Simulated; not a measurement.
## I(V) of Sc(0001) / 4.5 Å / 2 layers Mg(0001) / 5.5 Å / Sc(0001)

Wanted: I(V), the biased transmission and the potential profile of Sc(0001) / 4.5 Å / 2 layers Mg(0001) / 5.5 Å / Sc(0001).

Program: an electronic-structure code. Level of theory: plane-wave DFT, PBE, PAW files; density and current solved under bias between two reservoirs (Landauer), atoms on ideal sites; PAW set soft_1. Results are calculated unless marked as measured.

### 1. Starting point

The cell holds 22 atoms: 20 Sc and 2 Mg. Its edges and angles: a = 3.309 Å, b = 3.309 Å, c = 73.863 Å, α = 90.0°, β = 90.0°, γ = 120.0°. It derives from Sc and Mg. Regions: left lead, 10 atoms (10 Sc); right lead, 10 atoms (10 Sc); film, 2 atoms (2 Mg). Vacuum lies along c.

### 2. With a voltage probe of 25 meV

The density is solved on a 7×7 mesh with one point along the slab's normal, since vacuum closes the cell; the transmission takes a finer 12×12 mesh, because tunnelling weighs small parts of the zone. The current is taken at 300 K, and the energy step of 0.036 eV resolves that Fermi function; the density is filled with the wider smearing of 0.1 eV, which the coarser mesh needs. The outer part of each lead acts as a reservoir. The middle film gets a voltage probe: a level width of 0.025 eV and a Fermi level of its own, at which no net current enters it.

The input, input.yaml:

```yaml
crystal:
  lattice:
    - [3.3088, 0.0, 0.0]
    - [-1.6544, 2.865504856, 0.0]
    - [0.0, 0.0, 73.8627934642]
  atoms:
    - { symbol: Sc, position: [0.3333333333, 0.6666666667, 0.0947703122] }
    - { symbol: Sc, position: [0.6666666667, 0.3333333333, 0.1304310269] }
    - { symbol: Sc, position: [0.3333333333, 0.6666666667, 0.1660917415] }
    - { symbol: Sc, position: [0.6666666667, 0.3333333333, 0.2017524562] }
    - { symbol: Sc, position: [0.3333333333, 0.6666666667, 0.2374131708] }
    - { symbol: Sc, position: [0.6666666667, 0.3333333333, 0.2730738854] }
    - { symbol: Sc, position: [0.3333333333, 0.6666666667, 0.3087346001] }
    - { symbol: Sc, position: [0.6666666667, 0.3333333333, 0.3443953147] }
    - { symbol: Sc, position: [0.3333333333, 0.6666666667, 0.3800560293] }
    - { symbol: Sc, position: [0.6666666667, 0.3333333333, 0.415716744] }
    - { symbol: Mg, position: [0.3333333333, 0.6666666667, 0.4766405161] }
    - { symbol: Mg, position: [0.6666666667, 0.3333333333, 0.5098208678] }
    - { symbol: Sc, position: [0.6666666667, 0.3333333333, 0.584283256] }
    - { symbol: Sc, position: [0.3333333333, 0.6666666667, 0.6199439707] }
    - { symbol: Sc, position: [0.6666666667, 0.3333333333, 0.6556046853] }
    - { symbol: Sc, position: [0.3333333333, 0.6666666667, 0.6912653999] }
    - { symbol: Sc, position: [0.6666666667, 0.3333333333, 0.7269261146] }
    - { symbol: Sc, position: [0.3333333333, 0.6666666667, 0.7625868292] }
    - { symbol: Sc, position: [0.6666666667, 0.3333333333, 0.7982475438] }
    - { symbol: Sc, position: [0.3333333333, 0.6666666667, 0.8339082585] }
    - { symbol: Sc, position: [0.6666666667, 0.3333333333, 0.8695689731] }
    - { symbol: Sc, position: [0.3333333333, 0.6666666667, 0.9052296878] }
kpoints:
  mp_grid: { grid: [7, 7, 1] }
hamiltonian:
  xc: pbe
  pseudopotentials: { kind: paw, paw: { folder: soft_1 } }
scf:
  occupations: { method: fermi_dirac, width: 0.1 }
  max_iter: 80
output:
  current_voltage:
    leads: [[4, 6], [16, 18]]
    bias: [0.5]
    kmesh: [12, 12]
    de: 0.036
    electrode_ends: [9, 12]
    voltage_probe: { sites: [10, 11], broadening: 0.025 }
  write_potential: true
  write_density: true
  volumetric_format: npy
```

On the command line:

```console
$ dft run input.yaml --threads 4 --pin off --max-ram 15360MiB --backend cpu --events-out ev --progress --plain --runs-dir out
```

Numbers of over 12 decimals in the logs are rounded to 6 here.

Log:

```text
Engine: dft, aarch64-unknown-linux-gnu
Pseudopotentials: kind: paw
Pseudopotential: Sc, paw, valence charge 11, recommended cutoff 420 eV (normal), soft_1/Sc.paw
Pseudopotential: Mg, paw, valence charge 10, recommended cutoff 420 eV (normal), soft_1/Mg.paw
Functional definition: PBE
  parameter kappa = 0.804
  parameter beta = 0.066725
  exchange = pbe_x(kappa = kappa, mu = beta*pi^2/3)
  correlation = pbe_c(beta = beta)
Crystal: 22 atoms, lattice volume = 700.321 Å³
Basis set: ecut = 420 eV, 13927 PW (Γ)
Bands: 144, of which v1, the nominal top of the filled ones, is band 120 counted from 1 (119 counted from 0)
Symmetry: 6 space group operations
Space group: P3m1 (ITA 156), of the structure as read, at distance tolerance 8.9e-5 Å
k-points: 8 of 49 (time reversal used)
Non-local potential: Sc, projectors of the file, l = 0: 3, l = 1: 2, l = 2: 3, l = 3: 1
Non-local potential: Mg, projectors of the file, l = 0: 3, l = 1: 2, l = 2: 1
PAW form: soft (Blöchl's): semilocal exchange-correlation on the pseudo side does not see the compensation charge
PAW one-centre angular grid: Sc, 590 points (default); XC on 64 Gauss nodes
PAW one-centre angular grid: Mg, 110 points (default); XC on 64 Gauss nodes
Initial wavefunctions: pseudopotential atomic-orbital guess
Functional: x = pbe(κ = 0.804, μ = 0.219515), c = pbe(β = 0.066725)
SCF iter   1: F=—  HF=-46570.290951 eV  |F-HF|=—  |Δ(HF+E_count)|=         —  Δρ=3.13e-2  dr2=7.92e2  ethr=3.10e-3  ⟨swp⟩=11.2  Hψ=5672  notcnv=0
preconditioner: auto → LDOS  [metal: Δε(μ)=0.064 eV  Ē_g=2.278 eV  σ=0.100 eV  W_gap=0.16  n_scr=142 (ndim 8)  ℏωp=11.2 eV  f_vac=0.157  D(μ)=29.26/eV (n_scr^D=298)  β→1.0]
SCF iter   2: F=—  HF=-46584.254014 eV  |F-HF|=—  |Δ(HF+E_count)|=    1.40e1  Δρ=5.09e-2  dr2=3.91e3  ethr=3.10e-3  ⟨swp⟩=20.2  Hψ=15185  notcnv=0  defer=1  recentre
SCF iter   3: F=—  HF=-46563.813330 eV  |F-HF|=—  |Δ(HF+E_count)|=    2.04e1  Δρ=1.95e-2  dr2=2.53e2  ethr=3.10e-3  ⟨swp⟩=17.5  Hψ=6911  notcnv=0  defer=6
SCF iter   4: F=—  HF=-46561.615009 eV  |F-HF|=—  |Δ(HF+E_count)|=    2.20e0  Δρ=1.05e-2  dr2=5.23e1  ethr=3.10e-3  ⟨swp⟩=9.5  Hψ=3439  notcnv=0  defer=8
SCF iter   5: F=—  HF=-46561.234307 eV  |F-HF|=—  |Δ(HF+E_count)|=   3.81e-1  Δρ=4.26e-3  dr2=6.92e0  ethr=3.10e-3  ⟨swp⟩=2.0  Hψ=1380  notcnv=0
SCF iter   6: F=—  HF=-46561.171915 eV  |F-HF|=—  |Δ(HF+E_count)|=   6.24e-2  Δρ=1.07e-3  dr2=4.66e-1  ethr=2.88e-3  ⟨swp⟩=1.5  Hψ=1212  notcnv=0
SCF iter   7: F=—  HF=-46561.173493 eV  |F-HF|=—  |Δ(HF+E_count)|=   1.58e-3  Δρ=6.82e-4  dr2=2.36e-1  ethr=1.94e-4  ⟨swp⟩=2.8  Hψ=1541  notcnv=0  defer=3
SCF iter   8: F=—  HF=-46561.171686 eV  |F-HF|=—  |Δ(HF+E_count)|=   1.81e-3  Δρ=1.68e-4  dr2=6.21e-3  ethr=9.82e-5  ⟨swp⟩=1.6  Hψ=1217  notcnv=0
SCF iter   9: F=—  HF=-46561.171646 eV  |F-HF|=—  |Δ(HF+E_count)|=   4.05e-5  Δρ=9.39e-5  dr2=3.91e-3  ethr=2.59e-6  ⟨swp⟩=8.9  Hψ=2520  notcnv=1
SCF iter  10: F=—  HF=-46561.171619 eV  |F-HF|=—  |Δ(HF+E_count)|=   2.61e-5  Δρ=3.26e-5  dr2=7.69e-5  ethr=1.63e-6  ⟨swp⟩=7.2  Hψ=2176  notcnv=1
SCF iter  11: F=—  HF=-46561.171115 eV  |F-HF|=—  |Δ(HF+E_count)|=   5.04e-4  Δρ=1.82e-5  dr2=1.24e-4  ethr=3.20e-8  ⟨swp⟩=9.1  Hψ=2485  notcnv=0
SCF iter  12: F=—  HF=-46561.171116 eV  |F-HF|=—  |Δ(HF+E_count)|=   1.14e-6  Δρ=7.66e-6  dr2=1.47e-5  ethr=3.20e-8  ⟨swp⟩=1.1  Hψ=1155  notcnv=0
SCF iter  13: F=—  HF=-46561.171116 eV  |F-HF|=—  |Δ(HF+E_count)|=   1.52e-7  Δρ=2.29e-6  dr2=9.51e-7  ethr=6.12e-9  ⟨swp⟩=2.5  Hψ=1298  notcnv=0
SCF iter  14: F=-46561.171117 eV  HF=-46561.171117 eV  |F-HF|=8.49e-8  |Δ(HF+E_count)|=   2.20e-7  Δρ=1.13e-6  dr2=9.25e-8  ethr=4.17e-11  ⟨swp⟩=28.2  Hψ=7763  notcnv=0
SCF 1 converged in 14 iterations: F = -46561.171117 eV  dr2 = 9.25e-8
  greatest PAW one-centre occupation: 1.000 electrons in one spin orbital (limit 2), on the Mg atom at site 11 (counted from 0), in its partial waves of l = 0
bias +0 V, iteration  1: dr2 3.17e-3 eV, mean Fermi level 6.0794 eV
bias +0 V, iteration  2: dr2 2.97e-4 eV, mean Fermi level 6.0813 eV
bias +0 V, iteration  3: dr2 1.22e-4 eV, mean Fermi level 6.0808 eV
bias +0 V, iteration  4: dr2 2.45e-5 eV, mean Fermi level 6.0810 eV
bias +0 V, iteration  5: dr2 2.29e-6 eV, mean Fermi level 6.0812 eV
bias +0 V, iteration  6: dr2 2.22e-7 eV, mean Fermi level 6.0812 eV
bias +0 V, iteration  7: dr2 9.70e-9 eV, mean Fermi level 6.0813 eV
transmission: 84 of 836 steps passed
transmission: 168 of 836 steps passed
[...]
transmission: 836 of 836 steps passed
bias +0.5 V, iteration  1: dr2 1.91e3 eV, mean Fermi level 6.0870 eV
bias +0.5 V, iteration  2: dr2 1.72e2 eV, mean Fermi level 6.0686 eV
bias +0.5 V, iteration  3: dr2 1.14e1 eV, mean Fermi level 6.0785 eV
bias +0.5 V, iteration  4: dr2 9.55e-2 eV, mean Fermi level 6.0765 eV
bias +0.5 V, iteration  5: dr2 8.99e-3 eV, mean Fermi level 6.0780 eV
bias +0.5 V, iteration  6: dr2 3.38e-3 eV, mean Fermi level 6.0779 eV
bias +0.5 V, iteration  7: dr2 1.53e-4 eV, mean Fermi level 6.0780 eV
bias +0.5 V, iteration  8: dr2 9.67e-6 eV, mean Fermi level 6.0780 eV
bias +0.5 V, iteration  9: dr2 2.26e-6 eV, mean Fermi level 6.0781 eV
bias +0.5 V, iteration 10: dr2 5.04e-7 eV, mean Fermi level 6.0781 eV
bias +0.5 V, iteration 11: dr2 2.03e-7 eV, mean Fermi level 6.0781 eV
bias +0.5 V, iteration 12: dr2 1.30e-8 eV, mean Fermi level 6.0781 eV
transmission: 86 of 855 steps passed
transmission: 171 of 855 steps passed
[...]
transmission: 855 of 855 steps passed
bias +0.5 V, iteration  1: dr2 1.12e-1 eV, mean Fermi level 6.0802 eV
bias +0.5 V, iteration  2: dr2 6.68e-3 eV, mean Fermi level 6.0811 eV
bias +0.5 V, iteration  3: dr2 6.30e-4 eV, mean Fermi level 6.0814 eV
bias +0.5 V, iteration  4: dr2 1.06e-5 eV, mean Fermi level 6.0815 eV
bias +0.5 V, iteration  5: dr2 3.17e-6 eV, mean Fermi level 6.0815 eV
bias +0.5 V, iteration  6: dr2 2.98e-7 eV, mean Fermi level 6.0815 eV
bias +0.5 V, iteration  7: dr2 2.74e-8 eV, mean Fermi level 6.0816 eV
transmission: 86 of 855 steps passed
transmission: 171 of 855 steps passed
[...]
transmission: 855 of 855 steps passed
bias +0.5 V, iteration  1: dr2 3.90e-2 eV, mean Fermi level 6.0803 eV
bias +0.5 V, iteration  2: dr2 2.56e-3 eV, mean Fermi level 6.0798 eV
bias +0.5 V, iteration  3: dr2 2.53e-4 eV, mean Fermi level 6.0796 eV
bias +0.5 V, iteration  4: dr2 4.15e-6 eV, mean Fermi level 6.0796 eV
bias +0.5 V, iteration  5: dr2 9.59e-7 eV, mean Fermi level 6.0795 eV
bias +0.5 V, iteration  6: dr2 1.02e-7 eV, mean Fermi level 6.0795 eV
bias +0.5 V, iteration  7: dr2 8.51e-9 eV, mean Fermi level 6.0795 eV
transmission: 86 of 855 steps passed
transmission: 171 of 855 steps passed
[...]
transmission: 855 of 855 steps passed
bias +0.5 V, iteration  1: dr2 1.89e-5 eV, mean Fermi level 6.0796 eV
bias +0.5 V, iteration  2: dr2 1.16e-6 eV, mean Fermi level 6.0796 eV
bias +0.5 V, iteration  3: dr2 1.17e-7 eV, mean Fermi level 6.0796 eV
bias +0.5 V, iteration  4: dr2 1.57e-9 eV, mean Fermi level 6.0796 eV
transmission: 86 of 855 steps passed
transmission: 171 of 855 steps passed
[...]
transmission: 855 of 855 steps passed
WARN: The output density's exchange-correlation potential varies sharply where the density is thin. Do not read a vacuum level from v_tot or v_xc, or from such a field of the output density. On a cell that repeats whose density bears no net charge and no dipole along the vacuum's axis use v_es (v_loc + v_h of the components); under efield.dipole_correction with no amplitude use v_es + v_field, which holds any externa [...]
SCF converged after 14 iterations
Free energy (F): -46561.171117 eV
Harris-Foulkes:  -46561.171117 eV  (|F-HF|=8.49e-8)
Internal energy: -46559.759475 eV  (E = F + TS)
E sigma→0 (E₀):  -46560.465296 eV
Entropy (-TS):   -1.411642 eV (-64.166 meV/atom)
Fermi energy:    6.079898 eV
--- Per-component energies (eV) ---
  E_band       = -4800.119378
  E_kinetic    = 4250.022650
  E_local      = -137541.371189  (includes V_loc(G=0)·N_el)
  E_nonlocal   = 3261.977643
  E_hartree    = 65467.770249
  E_xc         = -1746.794295
  E_vxc        = -2147.673871  (∫ρ·V_xc dr)
  E_paw        = -20423.472799  (= ΣΔE_a)
  E_vpaw       = -3558.724318  (= ΣTr[D̂ρ^β])
  E_aug_tail   = 0.000560  (compensation charges beyond the density's cutoff)
  E_ewald      = 40172.107705
  E_smearing   = -1.411642  (= −TS)
  E_closure    = 0.000000  (closes the sum)
  Σ components = -46561.171117   (vs F -46561.171117, Δ=0.00e0)
--- Band table (eV; the first three rows and the last of 8) ---
  k-point 0: bands = [... 116 lower, 6.5075, 6.5087, 6.5957, 6.5976, 6.7585, 6.7624, 6.9736, 6.9803, ... 20 higher]
  k-point 1: bands = [... 116 lower, 6.2628, 6.2831, 6.3977, 6.4225, 6.5954, 6.6235, 6.8338, 6.8717, ... 20 higher]
  k-point 2: bands = [... 116 lower, 6.0139, 6.0525, 6.1607, 6.1938, 6.3292, 6.3520, 6.3900, 6.3915, ... 20 higher]
  k-point 7: bands = [... 116 lower, 5.8107, 5.8504, 5.8524, 5.9564, 5.9570, 6.0269, 6.0284, 6.1260, ... 20 higher]
--- Current–voltage curve ---
  leads      : [4, 6] from 7.00 to 30.71 and [16, 18] from 43.16 to 66.86 Å, reservoirs outside 22.09 and 51.78
  electrodes : end at 30.71 and 43.16 Å
  density    : 378 bands, filled at a thermal energy of 1.000e-1 eV; current at 300 K
  bias (V)   current (A)   every other point   every other energy   edges, levels   drop (V)   electrons moved   misfit (meV)   iterations
        +0      0.0000e0            0.0000e0             0.0000e0        0.0000e0     +0.000            0.00e0           44.8   7
      +0.5     3.2051e-6           2.5270e-6            3.2416e-6       2.8105e-7     +0.461           4.48e-3           49.4   30
  At 0 V the conductance is 1.6732e-5 S, 1.7647e14 S/m².
```

Elapsed: 20 min, on 4 threads of Arm Neoverse V1, shared host; peak memory 5.8 GiB.

In the SCF lines HF is the Harris–Foulkes energy and dr2 the Hartree energy of the density residual, in eV; the loop may stop once dr2 is under the threshold and the program's other checks hold. Hψ counts applications of the Hamiltonian.

Numbers from this step:

* free energy: -46561.1711 eV
* energy at zero smearing: -46560.4653 eV
* Fermi energy: 6.080 eV
* conductance at 0 V: 1.76e14 S/m²
* conductance at 0 V per cell: 0.2160 G₀
* current at 0.5 V: 3.21e-6 A
* voltage drop at 0.5 V: 0.4612 V
* cell area: 9.481 Å²
* I/V at the lowest positive bias, per cell: 0.08273 G₀

Cell area 9.481 Å². Current through one cell, I against bias:

| bias (V) | current through one cell, I (μA) |
| --- | --- |
| 0.000 | 0 |
| 0.500 | 3.21 |

Curves for up to five of the biases; the window between the two Fermi levels is ±V/2. Transmission per spin, zone mean against energy, zero at the mean Fermi level; read off at these points:

| energy (eV) | 0 V | 0.5 V |
| --- | --- | --- |
| -0.540 | - | 0.0333 |
| -0.504 | - | 0.0372 |
| -0.432 | - | 0.0432 |
| -0.396 | - | 0.0487 |
| -0.324 | - | 0.0204 |
| -0.288 | 0.0943 | 0.0155 |
| -0.216 | 0.161 | 0.0123 |
| -0.180 | 0.175 | 0.0130 |
| -0.144 | 0.178 | 0.0529 |
| -0.072 | 0.198 | 0.0687 |
| -0.036 | 0.209 | 0.0674 |
| 0.000 | 0.209 | 0.0890 |
| 0.036 | 0.201 | 0.0854 |
| 0.072 | 0.206 | 0.0711 |
| 0.144 | 0.165 | 0.0960 |
| 0.180 | 0.143 | 0.0535 |
| 0.216 | 0.147 | 0.0371 |
| 0.288 | 0.0911 | 0.0312 |
| 0.324 | - | 0.0360 |
| 0.396 | - | 0.0215 |
| 0.432 | - | 0.0210 |
| 0.504 | - | 0.0166 |
| 0.540 | - | 0.00815 |

Table of open channels of the leads at 0 V, zone mean by energy, zero at the Fermi level:

| energy (eV) | channels left | channels right |
| --- | --- | --- |
| -0.288 | 1.11 | 1.11 |
| -0.252 | 1.11 | 1.11 |
| -0.216 | 1.15 | 1.15 |
| -0.180 | 1.15 | 1.15 |
| -0.144 | 1.19 | 1.19 |
| -0.108 | 1.25 | 1.25 |
| -0.072 | 1.42 | 1.42 |
| -0.036 | 1.42 | 1.42 |
| 0.000 | 1.42 | 1.42 |
| 0.036 | 1.5 | 1.5 |
| 0.072 | 1.42 | 1.42 |
| 0.108 | 1.21 | 1.21 |
| 0.144 | 1.17 | 1.17 |
| 0.180 | 0.917 | 0.917 |
| 0.216 | 0.667 | 0.667 |
| 0.252 | 0.542 | 0.542 |
| 0.288 | 0.569 | 0.569 |

The Hartree potential energy less that at 0 V, planar mean, 0.5 V oscillates, so the rows of the table below give means over windows of 2 Å about each position, cut where the curve ends. Its maxima inside the range that stand out by 2 % of the span (Å: eV): 5.6: 0.260, 25.6: 0.237, 28.3: 0.220, 30.9: 0.222, 35.2: 0.104, 37.3: 0.0996. Its minima: 24.6: 0.208, 27.1: 0.183, 29.8: 0.153, 33.2: 0.00613, 36.4: 0.0889, 68.4: -0.264.

Table of Hartree potential energy less that at 0 V, planar mean, 0.5 V by z; means over each step:

z (Å), Hartree potential energy less that at 0 V, planar mean, 0.5 V (eV) and a bar from the least value:
```
        2      0.112 ######################
        4      0.216 ############################
        6      0.254 ##############################
        8      0.249 ##############################
       10      0.249 ##############################
       12      0.248 ##############################
       14      0.247 ##############################
       16      0.244 #############################
       18      0.239 #############################
       20      0.232 #############################
       22      0.222 ############################
       24      0.216 ############################
       26      0.216 ############################
       28      0.200 ###########################
       30      0.179 ##########################
       32      0.115 ######################
       34      0.050 ##################
       36      0.096 #####################
       38      0.085 ####################
       40     -0.030 #############
       42     -0.152 ######
       44     -0.211 ###
       46     -0.234 #
       48     -0.241 #
       50     -0.240 #
       52     -0.241 #
       54     -0.242 #
       56     -0.246 #
       58     -0.249 #
       60     -0.251 
       62     -0.252 
       64     -0.252 
       66     -0.252 
       68     -0.258 
       70     -0.214 ###
       72     -0.108 #########
```

The biased cycles converged, and the potential of a lead differs from one period to the next by at most 49 meV, within some hundredths of an eV as wanted.

By hand: at 0.5 V the transmission averages 0.0637 per spin between −V/2 and V/2, so I ≈ G0 T V = 7.748×10⁻⁵ S × 0.0637 × 0.5 V = 2.5e-6 A, against 3.2e-6 A from the program's sum. The listed transmission is the coherent part alone; the rest of the current passes by way of the voltage probe.

(Part 1 of 2 ends here.)

[Logs are printed without paths, hosts, clocks, repeated set-up lines and the standing remarks that a program may print on its own settings, such as how far it seeks lower states.]

[Hosts, paths, dates, database ids (printed as entryN), source tags and the programs' standing remarks are cut or masked in the printed files.]
